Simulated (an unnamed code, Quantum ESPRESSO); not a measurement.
# MnPt (P4/mmm): electron–phonon coupling with Quantum ESPRESSO, part 2 of 6

Each step names its level of theory.

So far. Step 2 (Tight relaxation): The largest force is now zero by symmetry and the largest stress component 0.0034 GPa. Step 3 (Ground state with pw.x): With these potentials, mesh and smearing the cell is at 0.91 GPa. The relaxed cell has a = 2.852, c = 3.525 Å (conventional setting).

## Step 4: Phonons and couplings with ph.x: cold smearing of 0.2 eV

Level of this step: DFT PBEsol, scalar-relativistic, plane waves, GBRV ultrasoft pseudopotentials (Quantum ESPRESSO).

ph.x gives each mode's frequency and linewidth; λ of a mode follows from Gaussian double-delta sums over the k mesh, here at four widths.

ph.in reads:

```
phonons and couplings
&inputph
   prefix = 'x'
   outdir = './tmp'
   tr2_ph = 1.0d-15
   fildyn = 'x.dyn'
   fildvscf = 'dvscf'
   ldisp = .true.
   nq1 = 2
   nq2 = 2
   nq3 = 2
   electron_phonon = 'simple'
   el_ph_ngauss = 0
   el_ph_sigma = 0.00734986
   el_ph_nsigma = 4
   alpha_mix(1) = 0.5
   amass(1) = 54.938
   amass(2) = 195.084
/
```

Started as:

```console
$ OMP_NUM_THREADS=1 mpirun -n 4 ph.x -nk 4 -in ph.in > ph.x.log
```

Output:

```text
[banner, memory and clock lines left out]
Program PHONON v.7.5

     ./tmp/x.save/

     IMPORTANT: XC functional enforced from input :
     Exchange-correlation= PBESOL
                           (   1   4  10   8   0   0   0)
     Any further DFT definition will be discarded
     Please, verify this is what you really want

     G-vector sticks info

     Check: negative core charge=   -0.000023

     negative rho (up, down):  8.910E-02 8.459E-02
     Reading collected, re-writing distributed wavefunctions in ./tmp/

     Dynamical matrices for ( 2, 2, 2)  uniform grid of q-points
     (   6 q-points):
       N         xq(1)         xq(2)         xq(3)
       1   0.000000000   0.000000000   0.000000000
       2   0.000000000   0.000000000  -0.404619080
       3   0.000000000  -0.500000000   0.000000000
       4   0.000000000  -0.500000000  -0.404619080
       5  -0.500000000  -0.500000000   0.000000000
       6  -0.500000000  -0.500000000  -0.404619080

     Number and degeneracy of irreps per q-point
       N         xq(1)         xq(2)         xq(3)   N irreps
       1   0.000000000   0.000000000   0.000000000       4
        1   1   2   2
       2   0.000000000   0.000000000  -0.404619080       4
        1   2   1   2
       3   0.000000000  -0.500000000   0.000000000       6
     No degeneracy
       4   0.000000000  -0.500000000  -0.404619080       6
     No degeneracy
       5  -0.500000000  -0.500000000   0.000000000       4
        1   1   2   2
       6  -0.500000000  -0.500000000  -0.404619080       4
        1   2   1   2

     Saving dvscf to file. Distribute only q points, not irreducible representations.

     Calculation of q =    0.0000000   0.0000000   0.0000000

     phonons and couplings

     bravais-lattice index     =            6
     lattice parameter (alat)  =       5.3902  a.u.
     unit-cell volume          =     193.5307 (a.u.)^3
     number of atoms/cell      =            2
     number of atomic types    =            2
     kinetic-energy cut-off    =      52.0000  Ry
     charge density cut-off    =     416.0000  Ry
     convergence threshold     =      1.0E-15
     beta                      =       0.5000
     number of iterations used =            4
     Exchange-correlation= PBESOL
                           (   1   4  10   8   0   0   0)

     celldm(1)=    5.39025  celldm(2)=    0.00000  celldm(3)=    1.23573
     celldm(4)=    0.00000  celldm(5)=    0.00000  celldm(6)=    0.00000

     crystal axes: (cart. coord. in units of alat)
               a(1) = (  1.0000  0.0000  0.0000 )
               a(2) = (  0.0000  1.0000  0.0000 )
               a(3) = (  0.0000  0.0000  1.2357 )

     reciprocal axes: (cart. coord. in units 2 pi/alat)
               b(1) = (  1.0000  0.0000  0.0000 )
               b(2) = (  0.0000  1.0000  0.0000 )
               b(3) = (  0.0000  0.0000  0.8092 )

     Atoms inside the unit cell:

     Cartesian axes

     site n.  atom      mass           positions (alat units)
        1  Mn     54.9380   tau(    1) = (    0.00000    0.00000    0.00000  )
        2  Pt    195.0840   tau(    2) = (    0.50000    0.50000    0.61787  )

     Computing dynamical matrix for
                    q = (   0.0000000   0.0000000   0.0000000 )

     17 Sym.Ops. (with q -> -q+G )

     G cutoff =  306.1619  (  27719 G-vectors)     FFT grid: ( 36, 36, 45)
     G cutoff =  153.0809  (   9807 G-vectors)  smooth grid: ( 25, 25, 32)

     number of k points=   120  Marzari-Vanderbilt smearing, width (Ry)=  0.0147

     PseudoPot. # 1 for Mn read from file:
     ./pseudo/Mn.upf
     Pseudo is Ultrasoft + core correction, Zval = 15.0
     Using radial grid of  859 points,  6 beta functions with:
                l(1) =   0
                l(2) =   0
                l(3) =   1
                l(4) =   1
                l(5) =   2
                l(6) =   2
     Q(r) pseudized with  8 coefficients,  rinner =    0.950   0.950   0.950
                                                       0.950   0.950

     PseudoPot. # 2 for Pt read from file:
     ./pseudo/Pt.upf
     Pseudo is Ultrasoft + core correction, Zval = 16.0
     Using radial grid of  985 points,  6 beta functions with:
                l(1) =   0
                l(2) =   0
                l(3) =   1
                l(4) =   1
                l(5) =   2
                l(6) =   2
     Q(r) pseudized with  8 coefficients,  rinner =    1.300   1.300   1.300
                                                       1.300   1.300

     Mode symmetry, D_4h(4/mmm) point group:

     Atomic displacements:
     There are    4 irreducible representations

     Representation     1      1 modes -  To be done

     Representation     2      1 modes -  To be done

     Representation     3      2 modes -  To be done

     Representation     4      2 modes -  To be done

     Alpha used in Ewald sum =   2.8000

     negative rho (up, down):  8.910E-02 8.459E-02

     Representation #   1 mode #   1

     Self-consistent Calculation

     Pert. #  1: Fermi energy shift (Ry) =     0.0000E+00     0.0000E+00

      thresh= 1.000E-02 alpha_mix =  0.500 |ddv_scf|^2 =  6.486E-05

     Pert. #  1: Fermi energy shift (Ry) =     0.0000E+00     0.0000E+00

      thresh= 8.054E-04 alpha_mix =  0.500 |ddv_scf|^2 =  3.342E-06

     Pert. #  1: Fermi energy shift (Ry) =     0.0000E+00     0.0000E+00

      thresh= 1.828E-04 alpha_mix =  0.500 |ddv_scf|^2 =  1.207E-07

     Pert. #  1: Fermi energy shift (Ry) =     0.0000E+00     0.0000E+00

      thresh= 3.474E-05 alpha_mix =  0.500 |ddv_scf|^2 =  2.358E-09

     Pert. #  1: Fermi energy shift (Ry) =     0.0000E+00     0.0000E+00

      thresh= 4.856E-06 alpha_mix =  0.500 |ddv_scf|^2 =  2.564E-11

     Pert. #  1: Fermi energy shift (Ry) =     0.0000E+00     0.0000E+00

      thresh= 5.063E-07 alpha_mix =  0.500 |ddv_scf|^2 =  1.471E-12

     Pert. #  1: Fermi energy shift (Ry) =     0.0000E+00     0.0000E+00

      thresh= 1.213E-07 alpha_mix =  0.500 |ddv_scf|^2 =  6.762E-14

     Pert. #  1: Fermi energy shift (Ry) =     0.0000E+00     0.0000E+00

      thresh= 2.600E-08 alpha_mix =  0.500 |ddv_scf|^2 =  1.978E-15

     Pert. #  1: Fermi energy shift (Ry) =     0.0000E+00     0.0000E+00

      thresh= 4.448E-09 alpha_mix =  0.500 |ddv_scf|^2 =  1.203E-16

     End of self-consistent calculation

     Convergence has been achieved

     Representation #   2 mode #   2

     Self-consistent Calculation

     Pert. #  1: Fermi energy shift (Ry) =     0.0000E+00     0.0000E+00

      thresh= 1.000E-02 alpha_mix =  0.500 |ddv_scf|^2 =  5.536E-05

     Pert. #  1: Fermi energy shift (Ry) =     0.0000E+00     0.0000E+00

[...]
Q(r) pseudized with  8 coefficients,  rinner =    1.300   1.300   1.300
                                                       1.300   1.300

     atomic species   valence    mass     pseudopotential
     Mn               15.00    54.93800     Mn( 1.00)
     Pt               16.00   195.08400     Pt( 1.00)

     Starting magnetic structure
     atomic species   magnetization
     Mn              0.269
     Pt              0.028

     16 Sym. Ops., with inversion, found

   Cartesian axes

     site n.     atom                  positions (alat units)
         1        Mn     tau(   1) = (   0.0000000   0.0000000   0.0000000  )
         2        Pt     tau(   2) = (   0.5000000   0.5000000   0.6178651  )

     number of k points=   120  Marzari-Vanderbilt smearing, width (Ry)=  0.0147

     Number of k-points >= 100: set verbosity='high' to print them.

     Dense  grid:    27719 G-vectors     FFT dimensions: (  36,  36,  45)

     Smooth grid:     9807 G-vectors     FFT dimensions: (  25,  25,  32)

     Check: negative core charge=   -0.000023

     The potential is recalculated from file :
     ./tmp/_ph0/x.q_6/x.save/charge-density

     negative rho (up, down):  8.910E-02 8.459E-02
     Starting wfcs are   25 atomic +    1 random wfcs

     Band Structure Calculation
     Davidson diagonalization with overlap

     ethr =  3.23E-11,  avg # of iterations = 15.5

     End of band structure calculation

     Number of k-points >= 100: set verbosity='high' to print the bands.

     the Fermi energy is    19.3862 ev

     Writing config to output data dir ./tmp/_ph0/x.q_6/x.save/ :
     XML data file

     phonons and couplings

     bravais-lattice index     =            6
     lattice parameter (alat)  =       5.3902  a.u.
     unit-cell volume          =     193.5307 (a.u.)^3
     number of atoms/cell      =            2
     number of atomic types    =            2
     kinetic-energy cut-off    =      52.0000  Ry
     charge density cut-off    =     416.0000  Ry
     convergence threshold     =      1.0E-15
     beta                      =       0.5000
     number of iterations used =            4
     Exchange-correlation= PBESOL
                           (   1   4  10   8   0   0   0)

     celldm(1)=    5.39025  celldm(2)=    0.00000  celldm(3)=    1.23573
     celldm(4)=    0.00000  celldm(5)=    0.00000  celldm(6)=    0.00000

     crystal axes: (cart. coord. in units of alat)
               a(1) = (  1.0000  0.0000  0.0000 )
               a(2) = (  0.0000  1.0000  0.0000 )
               a(3) = (  0.0000  0.0000  1.2357 )

     reciprocal axes: (cart. coord. in units 2 pi/alat)
               b(1) = (  1.0000  0.0000  0.0000 )
               b(2) = (  0.0000  1.0000  0.0000 )
               b(3) = (  0.0000  0.0000  0.8092 )

     Atoms inside the unit cell:

     Cartesian axes

     site n.  atom      mass           positions (alat units)
        1  Mn     54.9380   tau(    1) = (    0.00000    0.00000    0.00000  )
        2  Pt    195.0840   tau(    2) = (    0.50000    0.50000    0.61787  )

     Computing dynamical matrix for
                    q = (  -0.5000000  -0.5000000  -0.4046191 )

     17 Sym.Ops. (with q -> -q+G )

     G cutoff =  306.1619  (  27719 G-vectors)     FFT grid: ( 36, 36, 45)
     G cutoff =  153.0809  (   9807 G-vectors)  smooth grid: ( 25, 25, 32)

     number of k points=   240  Marzari-Vanderbilt smearing, width (Ry)=  0.0147

     PseudoPot. # 1 for Mn read from file:
     ./pseudo/Mn.upf
     Pseudo is Ultrasoft + core correction, Zval = 15.0
     Using radial grid of  859 points,  6 beta functions with:
[...]
l(5) =   2
                l(6) =   2
     Q(r) pseudized with  8 coefficients,  rinner =    0.950   0.950   0.950
                                                       0.950   0.950

     PseudoPot. # 2 for Pt read from file:
     ./pseudo/Pt.upf
     Pseudo is Ultrasoft + core correction, Zval = 16.0
     Using radial grid of  985 points,  6 beta functions with:
                l(1) =   0
                l(2) =   0
                l(3) =   1
                l(4) =   1
                l(5) =   2
                l(6) =   2
     Q(r) pseudized with  8 coefficients,  rinner =    1.300   1.300   1.300
                                                       1.300   1.300

     Mode symmetry, D_4h(4/mmm) point group:

     Atomic displacements:
     There are    4 irreducible representations

     Representation     1      1 modes -  To be done

     Representation     2      2 modes -  To be done

     Representation     3      1 modes -  To be done

     Representation     4      2 modes -  To be done

     Alpha used in Ewald sum =   2.8000

     negative rho (up, down):  8.910E-02 8.459E-02

     Representation #   1 mode #   1

     Self-consistent Calculation

[...]
End of self-consistent calculation

     Convergence has been achieved

     Representation #   2 modes #   2   3

     Self-consistent Calculation

[...]
End of self-consistent calculation

     Convergence has been achieved

     Representation #   3 mode #   4

     Self-consistent Calculation

[...]
End of self-consistent calculation

     Convergence has been achieved

     Representation #   4 modes #   5   6

     Self-consistent Calculation

      thresh= 1.000E-02 alpha_mix =  0.500 |ddv_scf|^2 =  1.871E-05

      thresh= 4.325E-04 alpha_mix =  0.500 |ddv_scf|^2 =  2.198E-07

      thresh= 4.688E-05 alpha_mix =  0.500 |ddv_scf|^2 =  1.490E-08

      thresh= 1.221E-05 alpha_mix =  0.500 |ddv_scf|^2 =  2.801E-10

      thresh= 1.674E-06 alpha_mix =  0.500 |ddv_scf|^2 =  2.568E-12

      thresh= 1.602E-07 alpha_mix =  0.500 |ddv_scf|^2 =  2.395E-13

      thresh= 4.894E-08 alpha_mix =  0.500 |ddv_scf|^2 =  1.287E-14

      thresh= 1.135E-08 alpha_mix =  0.500 |ddv_scf|^2 =  2.108E-16

     End of self-consistent calculation

     Convergence has been achieved

     Number of q in the star =    1
     List of q in the star:
          1  -0.500000000  -0.500000000  -0.404619080

     Diagonalizing the dynamical matrix

     q = (   -0.500000000  -0.500000000  -0.404619080 )

 **************************************************************************
     freq (    1) =       3.118160 [THz] =     104.010636 [cm-1]
     freq (    2) =       4.670229 [THz] =     155.782062 [cm-1]
     freq (    3) =       4.670229 [THz] =     155.782062 [cm-1]
     freq (    4) =       5.962753 [THz] =     198.896030 [cm-1]
     freq (    5) =       7.463097 [THz] =     248.942119 [cm-1]
     freq (    6) =       7.463097 [THz] =     248.942119 [cm-1]
 **************************************************************************

     Mode symmetry, D_4h(4/mmm) point group:

     freq (   1-   1) =        104.0  [cm-1]   --> B_2g X_3  M_3
     freq (   2-   3) =        155.8  [cm-1]   --> E_g  X_5  M_5
     freq (   4-   4) =        198.9  [cm-1]   --> A_2u X_4' M_4'
     freq (   5-   6) =        248.9  [cm-1]   --> E_u  X_5' M_5'

     Gaussian Broadening:   0.007 Ry, ngauss=   0
     DOS =  8.505293 states/spin/Ry/Unit Cell at Ef= 19.397191 eV
     double delta at Ef =349.517367
[...]
Gaussian Broadening:   0.015 Ry, ngauss=   0
     DOS =  8.699589 states/spin/Ry/Unit Cell at Ef= 19.397010 eV
     double delta at Ef =179.172384
[...]
Gaussian Broadening:   0.022 Ry, ngauss=   0
     DOS =  8.883816 states/spin/Ry/Unit Cell at Ef= 19.406128 eV
     double delta at Ef =183.760794
[...]
lambda(    5)=  0.0268   gamma=   12.65 GHz
     lambda(    6)=  0.0268   gamma=   12.65 GHz

     Gaussian Broadening:   0.029 Ry, ngauss=   0
     DOS =  9.212554 states/spin/Ry/Unit Cell at Ef= 19.417057 eV
     double delta at Ef =194.946074
     lambda(    1)=  0.0815   gamma=    6.97 GHz
     lambda(    2)=  0.0117   gamma=    2.25 GHz
     lambda(    3)=  0.0117   gamma=    2.25 GHz
     lambda(    4)=  0.0418   gamma=   13.08 GHz
     lambda(    5)=  0.0265   gamma=   13.00 GHz
     lambda(    6)=  0.0265   gamma=   13.00 GHz
```

This step gave:

```yaml
highest_frequency_solved_or_plainly_interpolated: 269.9 cm⁻¹
omega_log_against_width: 8.479, 7.236, 7.301, 7.331 meV, at widths 0.1 to 0.4 eV
```

As ph.x prints them, no sum rule imposed; at the zone centre the sum is no linewidth. Double-delta sums:

```tsv
q1	q2	q3	star	mode	omega (meV)	lambda_q, sigma 0.1 eV	lambda_q, sigma 0.2 eV	lambda_q, sigma 0.3 eV	lambda_q, sigma 0.4 eV	half width at sigma 0.2 (meV)
0	0	0	1	1	-1.079	0	0	0	0	0
0	0	0	1	2	1.058	0	0	0	0	0
0	0	0	1	3	1.058	0	0	0	0	0
0	0	0	1	4	22.52	0.0012	0.0061	0.0073	0.012	0.006204
0	0	0	1	5	22.52	0.0012	0.0061	0.0073	0.012	0.006204
0	0	0	1	6	28.55	0.0027	0.0092	0.0095	0.0098	0.0151
0	0	0.5	1	1	9.806	0.0129	0.0463	0.051	0.0574	0.008933
0	0	0.5	1	2	9.806	0.0129	0.0463	0.051	0.0574	0.008933
0	0	0.5	1	3	13.29	0.0921	0.043	0.0457	0.051	0.01526
0	0	0.5	1	4	21.71	0.0028	0.0128	0.0181	0.0205	0.01212
0	0	0.5	1	5	21.71	0.0028	0.0128	0.0181	0.0205	0.01212
0	0	0.5	1	6	32.99	0.0117	0.0111	0.0211	0.027	0.02428
0	0.5	0	2	1	12.08	0.0074	0.063	0.0779	0.0728	0.01849
0	0.5	0	2	2	12.79	0.0526	0.1394	0.1242	0.101	0.04582
0	0.5	0	2	3	19.35	0.1063	0.0753	0.0459	0.0315	0.0567
0	0.5	0	2	4	20.2	0.0049	0.0101	0.0286	0.0376	0.00823
0	0.5	0	2	5	26.63	0.0158	0.0135	0.0131	0.0133	0.01923
0	0.5	0	2	6	33.46	0.1206	0.1742	0.1295	0.0931	0.3918
0	0.5	0.5	2	1	4.527	0.7766	1.596	1.49	1.395	0.06567
0	0.5	0.5	2	2	11.5	0.0155	0.0682	0.0984	0.1007	0.01811
0	0.5	0.5	2	3	11.82	0.0427	0.0262	0.0211	0.0237	0.007361
0	0.5	0.5	2	4	19.28	0.0185	0.013	0.0116	0.0148	0.009677
0	0.5	0.5	2	5	28.75	0.0033	0.008	0.0125	0.017	0.01328
0	0.5	0.5	2	6	32.3	0.0053	0.0108	0.013	0.0152	0.02258
0.5	0.5	0	1	1	12.69	8.00e-4	0.0274	0.0518	0.0687	0.00885
0.5	0.5	0	1	2	17.44	0.0227	0.027	0.0216	0.0192	0.0165
0.5	0.5	0	1	3	17.44	0.0227	0.027	0.0216	0.0192	0.0165
0.5	0.5	0	1	4	23.41	8.00e-4	0.0049	0.0098	0.0178	0.005376
0.5	0.5	0	1	5	31.73	0.0155	0.0141	0.0125	0.0121	0.02845
0.5	0.5	0	1	6	31.73	0.0155	0.0141	0.0125	0.0121	0.02845
0.5	0.5	0.5	1	1	12.9	0.1018	0.0618	0.075	0.0815	0.02064
0.5	0.5	0.5	1	2	19.31	0.0126	0.0047	0.0074	0.0117	0.003557
0.5	0.5	0.5	1	3	19.31	0.0126	0.0047	0.0074	0.0117	0.003557
0.5	0.5	0.5	1	4	24.66	0.0136	0.036	0.0393	0.0418	0.04404
0.5	0.5	0.5	1	5	30.86	0.0253	0.0234	0.0268	0.0265	0.04479
0.5	0.5	0.5	1	6	30.86	0.0253	0.0234	0.0268	0.0265	0.04479
```

Mean over the q mesh without its centre; few wavevectors enter, so none of the widths can be taken as converged. Table of coupling constant λ, lambda by Gaussian width:

```tsv
Gaussian width (eV)	coupling constant λ, lambda
0.100	0.392
0.200	0.691
0.300	0.664
0.400	0.630
```

λ runs from 0.392 at 0.1 eV to 0.630 at 0.4 eV.

(Continued in part 3 of 6.)

[Logs are printed without paths, hosts, clocks, repeated set-up lines and the standing remarks that a program may print on its own settings, such as how far it seeks lower states.]

[Hosts, paths, dates, database ids (printed as entryN), source tags and the programs' standing remarks are cut or masked in the printed files.]
